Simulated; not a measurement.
# H-capped CdS nanowire along [112] (24 atoms): cheaper and dearer calculations compared, part 2 of 2

Aim: see how far forces and energy of H-capped CdS nanowire along [112] (24 atoms) move when the settings change, and what each change costs. A setting counts as converged where the r.m.s. difference of forces stays under 1 % of the r.m.s. force.

Kohn-Sham DFT, PBE, PAW (set soft_2), plane waves.

The cell: 4 Cd, 6 S and 14 H. Caps of real hydrogen don't mimic the fractional bonds of a polar compound.

So far. Step 4 (Functional r2SCAN (500 eV)): Forces differ from the reference by 83 meV/Å r.m.s., 9.9 % of their size. It took 39 s and 16 cycles; the reference's time can't be set against it, since the two runs asked for unlike analyses. Step 5 (Dispersion D4): Forces differ from the reference by 31 meV/Å r.m.s., 3.8 % of their size.

## (6) Cutoff 200 eV

A lower cutoff means fewer plane waves; the question is what that does to the forces. It goes from 420 to 200 eV.

This step: Kohn-Sham DFT, PBE, PAW (set soft_2), plane waves.

input.yaml reads:

```yaml
crystal:
  lattice:
    - [16.89004, 0.0, 0.0]
    - [0.0, 17.23878, 0.0]
    - [0.0, 0.0, 7.12557]
  atoms:
    [... the 24 atom lines of step 2 ...]
kpoints:
  mp_grid: { grid: [1, 1, 2] }
hamiltonian:
  xc: pbe
scf:
  occupations: { method: fermi_dirac, width: 0.025 }
output:
  forces: true
  populations: true
  dos:
    method: { smearing: { sigma: 0.1 } }
    de: 0.1
    projected:
      site_lists:
        Cd: [Cd]
        H: [H]
        S: [S]
        wire: [0, 1, 2, 3, 4, 5, 6, 7, 8, 9]
        hydrogen: [10, 11, 12, 13, 14, 15, 16, 17, 18, 19, 20, 21, 22, 23]
  eigenvalues: true
basis:
  ecutwfc: "200 eV"
```

On the command line:

```console
dft run input.yaml --threads 4 --pin off --max-ram 8192MiB --backend cpu --events-out ev --progress --plain --runs-dir out
```

Numbers of over 12 decimals in the logs are rounded to 6 here.

What it wrote:

```text
Warning: basis.ecutwfc = 200 eV is below the records' recommended 420 eV, and the density's cutoff is lower with it unless basis.ecutrho_ratio is high enough to keep the records' density cutoff: compare with a run at a higher cutoff
[...]
Crystal: 24 atoms, lattice volume = 2074.707 Å³
Basis set: ecut = 200 eV, 13321 PW (Γ), exchange–correlation on 160×160×72 points (8 copies of the dense FFT grid, shifted against one another)
Bands: 89, of which v1, the nominal top of the filled ones, is band 65 counted from 1 (64 counted from 0)
Symmetry: 1 space group operations
[...]
k-points: 2
[...]
SCF iter   1: F=—  HF=-38593.034322 eV  |F-HF|=—  |Δ(HF+E_count)|=         —  Δρ=3.45e-2  dr2=1.33e1  ethr=1.77e-3  ⟨swp⟩=9.0  Hψ=861  notcnv=0  defer=23
[...]
SCF iter  16: F=-38586.924035 eV  HF=-38586.924035 eV  |F-HF|=2.10e-8  |Δ(HF+E_count)|=   6.42e-9  Δρ=9.89e-7  dr2=6.27e-8  ethr=7.69e-11  ⟨swp⟩=21.5  Hψ=979  notcnv=0
SCF 1 converged in 16 iterations: F = -38586.924035 eV  dr2 = 6.27e-8
[...]
SCF converged after 16 iterations
Free energy (F): -38586.924035 eV
[...]
Internal energy: -38586.889862 eV  (E = F + TS)
E sigma→0 (E₀):  -38586.906948 eV
Entropy (-TS):   -0.034173 eV (-1.424 meV/atom)
Fermi energy:    -1.148026 eV
[...]
--- Forces (eV/Å), atoms counted from 1 ---
  atom   1  Cd     0.06372631     0.06993621     0.22504321
  atom   2  S      0.03389875     1.16004502    -2.16128175
  atom   3  S      1.35676431     0.95891184     0.62054025
  atom   4  Cd    -0.32850108     0.29741028    -0.36979532
  atom   5  S      0.70222621    -0.66727726    -0.09614532
  atom   6  Cd     0.07482626     0.25523252    -0.11531386
  atom   7  S      0.09365085    -0.44158105     0.17515926
  atom   8  S     -0.76417614     1.19743442     1.90246342
  atom   9  Cd     0.04016942     0.01493055    -0.49323656
  atom  10  S     -0.80402844    -0.55657814     0.17035884
  atom  11  H      0.01876230    -1.38491422    -0.05925850
  atom  12  H      1.37339981    -1.14315643     1.52924267
  atom  13  H     -1.42691812    -1.15366328     1.61234999
  atom  14  H     -1.62017225    -0.76904680     0.60277672
[...]
atom  23  H      1.21083509     0.06288793     0.58557650
  atom  24  H      0.47451258     1.41209501     0.18134366
  max |Σ_I F_I| component: 1.58e-3 eV/Å
--- Band table (eV) ---
[...]
--- Löwdin populations: 24 sites ---
  site symbol       q [e]
     0     Cd     18.8428
     1      S      6.2941
     2      S      6.2461
[...]
23      H      0.9064
  spilling = 0.015790 (of n_electrons = 130.000000)
```

The job ended after 3 s (4 threads of Intel Xeon Platinum 8488C (Sapphire Rapids), shared host; peak memory 1 GiB; 11 s of CPU time).

The program notes that the cutoff lies under the one recommended for these potentials.

Forces differ from the reference by 138 meV/Å r.m.s., 17 % of their size, far over a tolerance of 1 %; the energy by +2330 meV/atom. The setting is coarser than the default on purpose.

## (7) Other settings

Changed here: hamiltonian.pseudopotentials.kind = "paw" and hamiltonian.pseudopotentials.source = "jth".

This step: Kohn-Sham DFT, PBE, PAW (jth set), plane waves.

input.yaml: that of step 6 with these lines changed.

```diff
@@ -11,2 +11,3 @@
   xc: pbe
+  pseudopotentials: { kind: paw, source: jth }
 scf:
@@ -27,3 +28 @@
   eigenvalues: true
-basis:
-  ecutwfc: "200 eV"
```

What it wrote:

```text
Error: no pseudopotential record for Cd at <dir> Nothing was run.
  By this build's list the table `kind: paw`, `source: jth` of `hamiltonian.pseudopotentials` has no Cd in this build's library.
Fix: take Cd from another table that serves this run, or name a record of your own for Cd alone.
  `kind`, and `accuracy` or `source` (`level` with this project's own files alone, `core` of norm-conserving files with no table named), under `hamiltonian.pseudopotentials` apply to every element of the deck. For PBE this build's library has files of Cd, which may not all serve this run, under
    kind: paw      source: dft, or accuracy: standard or stringent (the limits of `source: dft`: that key's Limitations)
    kind: nc       source: dft or spms, or accuracy: standard or stringent
  To change Cd alone, name a record of the deck's `kind` under `hamiltonian.pseudopotentials.paw`, as `Cd: <path>` (`python -m dft.pseudopotential add <file.upf> <file.paw>` makes one from a UPF file).
  `python` is the interpreter of the environment that holds the engine's wheel, or a checkout's `.venv/bin/python`.
```

Elapsed: 0.03 s, on 4 threads; peak memory 0.092 GiB.

The run ended with an error.

The program's message: “Error: no pseudopotential record for Cd at <dir> Nothing was run.”

Runs without a result: hamiltonian.pseudopotentials.kind = "paw" and hamiltonian.pseudopotentials.source = "jth" (refused).

## (8) Cost against change

Each row is set against the plane-wave reference (Kohn-Sham DFT, PBE, PAW (set soft_2), plane waves; r.m.s. force component 0.835 eV/Å). Energies are set beside the reference only for runs with its functional, potentials and electron count. Times are for 4 threads of Intel Xeon Platinum 8488C (Sapphire Rapids), shared host. The reference's time includes grids, which some other runs skip.

```
                       run  Δ force, r.m.s. (meV/Å)  share of r.m.s. force (%)  Δ energy (meV/atom)  cycles   time  host memory (GiB)
                 reference                        -                          -                    -      15  9.9 s                2.4
         functional revPBE                     42.0                       5.03                    -      15  8.5 s                2.4
functional r2SCAN (500 eV)                     82.7                       9.91                    -      16   39 s                5.4
             dispersion D4                     31.3                       3.75                    -      15  8.4 s                2.4
             cutoff 200 eV                      138                       16.6                 2330      16    3 s                1.0
```

## (9) What the reference run shows

With the settings judged, the reference run is read for its physics.

Length of the force by element:

```
element  coordination  atoms  mean length of the force (eV/Å)  spread  least   most
     Cd           all      4                            0.589   0.271  0.298  0.941
      H           all     14                             1.43   0.584  0.545   2.63
      S           all      6                             1.40   0.744  0.351   2.33
```

Intrinsic-atomic-orbital charges by element:

```
element  coordination  atoms  mean charge (e)  spread   least    most
     Cd           all      4             1.06  0.0669   0.946    1.12
      H           all     14          -0.0993   0.254  -0.594  0.0938
      S           all      6           -0.474   0.165  -0.838  -0.382
```

By region:

```
  region  atoms  mean length of the force (eV/Å)  net charge (e)
    wire     10                             1.08            1.39
hydrogen     14                             1.43           -1.39
```

States in the cell by windows of 1 eV, zero at the Fermi level; the larger projections on atomic orbitals stand beside the total:

```
from (eV)  to (eV)  total  wire  S p  H s  hydrogen  Cd d  Cd s
      -18      -17    9.9   7.4  0.1  2.4       2.4   0.1   0.2
      -17      -16    1.8   1.5  0.0  0.3       0.3   0.1   0.1
      -16      -15    0.3   0.2  0.0  0.0       0.0   0.0   0.0
      -15      -11    0.0   0.0  0.0  0.0       0.0   0.0   0.0
      -11      -10   36.4  33.8  4.7  2.4       2.4  29.0   0.0
      -10       -9   13.6  11.1  2.9  2.3       2.3   8.2   0.0
       -9       -8    3.8   3.2  2.3  0.5       0.5   0.2   0.7
       -8       -7    5.5   4.9  3.2  0.5       0.5   0.4   1.0
       -7       -6    8.7   7.6  5.7  0.8       0.8   0.9   0.4
       -6       -5    6.0   5.8  5.2  0.1       0.1   0.4   0.1
       -5       -4    2.0   1.9  1.7  0.1       0.1   0.1   0.0
       -4       -3    2.9   1.1  0.6  1.7       1.7   0.2   0.3
       -3       -2    3.1   1.1  0.7  1.8       1.8   0.2   0.2
       -2       -1    0.0   0.0  0.0  0.0       0.0   0.0   0.0
       -1        0    3.4   1.5  0.4  1.4       1.4   0.0   0.5
        0        1    9.1   3.4  1.9  3.2       3.2   0.0   0.8
        1        2   15.7   5.1  2.9  3.9       3.9   0.0   1.8
```

The curve was stored every 0.10 eV, coarse against its broadening of 0.08 eV, so these counts are rough.

The stored curve holds about 97 of the 130 electrons; the rest, give or take the few that broadening carries across the Fermi level, lie in deeper levels below its range.

The levels nearest the highest filled one (over half full), pooled over k-points and spins:

```
level less the highest filled one (eV)  occupation
                                 -2.91           2
                                 -2.87           2
                                -0.876           2
                                -0.140        2.00
                               -0.0778        1.96
                                     0        1.39
                                0.0386       0.654
                                 0.335           0
                                 0.447           0
                                 0.586           0
                                 0.655           0
                                 0.730           0
```

Electrostatic potential energy in the cb plane at fractional x = 0.499, with atoms of Cd and S and H within 0.2 Å of it. With pseudopotentials it is smooth inside the atoms' cores, unlike the true potential.

Ten even steps from '0' (-34 eV) to '9' (2 eV), each cell a mean:
```
99999999999999999999
99999999999999999999
99999999999999999999
99999999999999999999
99999999999999999999
99999999999999999999
99999999999999973389
99999999999999851268
89999998755678500006
99999986200137731137
99999986310147888889
99999998766788999999
99888998411268999999
86433576100037999999
73100258744578999998
86323579999999999999
99625999999999999999
99868999999999999999
99999999999999999999
99999999999999999999
99999999999999999999
99999999999999999999
99999999999999999999
99999999999999999999
```
Columns run along c (7.1 Å; values clipped at the 3rd and 97th percentile), rows up along b (17.2 Å). Atoms in or near the plane, at fractional coordinates: Cd at (0.17, 0.39), S at (0.50, 0.44), Cd at (0.50, 0.58), S at (0.83, 0.63), H at (0.16, 0.29), H at (0.83, 0.71).

Valence density in the cb plane at fractional x = 0.499, with atoms of Cd and S and H within 0.2 Å of it. It is the smooth field of the valence electrons, not physical close to the nuclei.

Values in e/Å³, 13 rows by 16 columns, each cell a mean:
```
 0  0  0  0  0  0  0  0  0  0  0  0  0  0  0  0
 0  0  0  0  0  0  0  0  0  0  0  0  0  0  0  0
 0  0  0  0  0  0  0  0  0  0  0  0  0  0  0  0
 0  0  0  0  0  0  0  0  0  0  0  0  0  1  0  0
 0  0  0  0  0  0  0  1  1  1  0  1  1  1  1  1
 0  0  0  0  0  0  2  9 13  5  1  0  0  0  0  0
 0  0  0  0  0  0  0  1  1  1  0  0  0  0  0  0
 0  2  9  9  2  0  1  1  1  1  0  0  0  0  0  0
 0  1  5  4  1  0  0  0  0  0  0  0  0  0  0  0
 0  0  0  0  0  0  0  0  0  0  0  0  0  0  0  0
 0  0  0  0  0  0  0  0  0  0  0  0  0  0  0  0
 0  0  0  0  0  0  0  0  0  0  0  0  0  0  0  0
 0  0  0  0  0  0  0  0  0  0  0  0  0  0  0  0
```
Columns run along c (7.1 Å), rows up along b (17.2 Å). Atoms in or near the plane, at fractional coordinates: Cd at (0.17, 0.39), S at (0.50, 0.44), Cd at (0.50, 0.58), S at (0.83, 0.63), H at (0.16, 0.29), H at (0.83, 0.71).

Mean intrinsic-atomic-orbital charges: Cd +1.06, H -0.10, S -0.47 e. By these charges the region 'wire' has given 1.4 e to 'hydrogen'; where the regions aren't neutral units, this includes their ionic charge. Within 0.4 eV of the Fermi level the largest share is H s (46 % of the projected weight).

## (10) Local order

These statistics describe the geometry on which the runs were made.

Normalised to the volume that the atoms fill. Pair distribution functions g(r), in bins of 0.2 Å:

```
r (Å)  total   H-H    H-S  H-Cd    S-S   S-Cd  Cd-Cd
 1.30   4.78  0.00  16.40  0.00   0.00   0.00   0.00
 1.50   0.00  0.00   0.00  0.00   0.00   0.00   0.00
 1.70   0.86  0.00   0.00  4.42   0.00   0.00   0.00
 1.90   0.43  1.27   0.00  0.00   0.00   0.00   0.00
 2.10   0.00  0.00   0.00  0.00   0.00   0.00   0.00
 2.30   0.81  2.39   0.00  0.00   0.00   0.00   0.00
 2.50   1.64  0.00   0.00  0.00   0.00  19.73   0.00
 2.70   0.00  0.00   0.00  0.00   0.00   0.00   0.00
 2.90   0.00  0.00   0.00  0.00   0.00   0.00   0.00
 3.10   0.65  0.00   1.12  1.65   0.00   0.00   0.00
 3.30   1.61  0.43   0.00  7.50   0.00   0.00   0.00
 3.50   0.67  0.19   2.07  0.00   0.00   0.00   0.00
 3.70   0.34  1.01   0.00  0.00   0.00   0.00   0.00
 3.90   0.60  1.77   0.00  0.00   0.00   0.00   0.00
 4.10   1.94  1.97   0.32  0.00  12.91   0.00  13.69
 4.30   1.68  0.00   4.56  1.81   0.00   0.00   0.00
 4.50   0.28  0.46   0.14  0.42   0.00   0.00   0.00
 4.70   0.25  0.64   0.00  0.00   0.00   0.42   0.00
 4.90   0.62  0.00   0.00  0.00   0.00   7.45   0.00
 5.10   0.24  0.00   0.41  0.63   0.00   0.00   0.00
 5.30   1.25  0.17   2.77  1.96   0.00   0.00   0.00
 5.50   0.86  2.00   0.00  0.94   0.00   0.00   0.00
 5.70   0.08  0.07   0.00  0.26   0.00   0.00   0.00
 5.90   0.23  0.07   0.16  0.12   1.90   0.00   0.85
 6.10   0.31  0.12   0.00  1.36   0.00   0.00   0.00
 6.30   0.58  0.72   0.55  0.00   0.00   2.17   0.00
 6.50   0.30  0.44   0.26  0.39   0.00   0.00   0.00
 6.70   0.61  0.11   1.49  0.75   0.00   0.00   0.00
```

Bonds by pair of elements; cutoffs follow the first minimum of g(r), held within bounds set by covalent radii, and pairs that aren't listed don't count as bonded:

```
pair A-B  cutoff (Å)  bonds  mean length (Å)  spread (Å)  shortest (Å)  B about A  A about B
     H-S         1.7     11             1.35       0.017          1.32      0.786       1.83
    H-Cd         2.1      3             1.68        0.02          1.65      0.214       0.75
    S-Cd        2.98     13             2.52       0.032          2.46       2.17       3.25
```

How many atoms have how many bonded neighbours:

```
element  mean   1  4
     Cd     4   0  4
      H     1  14  0
      S     4   0  6
```

Bond angles (no mean is given where the spread exceeds 20°):

```
  angle  count  mean (°)  spread (°)
 Cd-S-H     23       109         1.4
 S-Cd-S     15       109         0.8
 H-Cd-S      9       110         1.3
Cd-S-Cd      8       110         0.8
  H-S-H      5       110         1.2
```

By these cutoffs all Cd atoms have 4, all H atoms have 1 and all S atoms have 4 bonded neighbours. The Cd-S-H angle averages 109° with a spread of 1.4°.

Local excerpt of 12 atoms (numbers count through the whole input) about Cd6, picked at random; x, y, z are measured from there.

```
atom      x      y      z  distance (Å)  bonds  intrinsic-atomic-orbital charge (e)     Fx     Fy  Fz (eV/Å)
 Cd6   0.00   0.00   0.00          0.00      4                                 0.95   0.08   0.27      -0.11
  S2   0.03  -2.46  -0.01          2.46      4                                -0.46   0.03   1.04      -2.08
  S7   0.00   0.86   2.35          2.50      4                                -0.84   0.10  -0.30       0.16
  S5  -2.06   0.85  -1.23          2.54      4                                -0.38   0.64  -0.60      -0.02
 S10   2.11   0.85  -1.22          2.58      4                                -0.38  -0.75  -0.49       0.25
 H19  -0.01   2.20   2.35          3.21      1                                 0.08  -0.03   1.01       0.01
 H13  -1.06  -2.98   0.61          3.22      1                                -0.04  -1.24  -1.06       1.53
 H12   1.14  -2.96   0.58          3.22      1                                -0.03   1.18  -1.05       1.46
 H18  -3.16   0.39  -0.58          3.23      1                                 0.07  -1.02   0.14       0.48
 H17  -2.03   2.21  -1.23          3.24      1                                 0.03  -0.51   1.34       0.20
 H24   2.06   2.21  -1.21          3.25      1                                 0.04   0.48   1.22       0.18
 H23   3.21   0.40  -0.57          3.29      1                                 0.06   1.06   0.13       0.50
```

The column of bonds counts only the pairs H-S within 1.70 Å, H-Cd within 2.10 Å, S-Cd within 2.98 Å; other neighbours, such as metal atoms beside each other in a compound, aren't counted, and periodic images can show an atom twice.

## (11) What came out

| Quantity | Value |
| --- | --- |
| free energy per atom | -1610.1187 eV/atom |
| r.m.s. force component | 0.8352 eV/Å |
| wall time of the 5 DFT runs | 69 s |

What this shows: No finished run tests a higher cutoff or a denser k-mesh on its own, so convergence there is open, and in a cell without a clear gap sampling can be the largest error. Of the numerical variants, cutoff 200 eV (17 %) lies over 1 %. Among the changes of functional, dispersion, potentials or spin set against this reference, functional r2SCAN (500 eV) moves the forces most, by 83 meV/Å r.m.s. (9.9 %).

2 levels are partly filled by over 2 % (on the run's k-points), and the list of levels jumps by 2.0 eV between -2.87 and -0.88 eV: the Fermi level sits among few, sparse states, as at a band edge, among defect levels or in a metal whose levels bunch into shells on a coarse mesh. Counting bonds as in the table, all Cd atoms have 4, all H atoms have 1 and all S atoms have 4 bonded neighbours.

**Limits.** The geometry was built by rule and isn't relaxed at this level: its force components are 0.84 eV/Å r.m.s.

[Logs are printed without paths, hosts, clocks, repeated set-up lines and the standing remarks that a program may print on its own settings, such as how far it seeks lower states.]

[Hosts, paths, dates, database ids (printed as entryN), source tags and the programs' standing remarks are cut or masked in the printed files.]
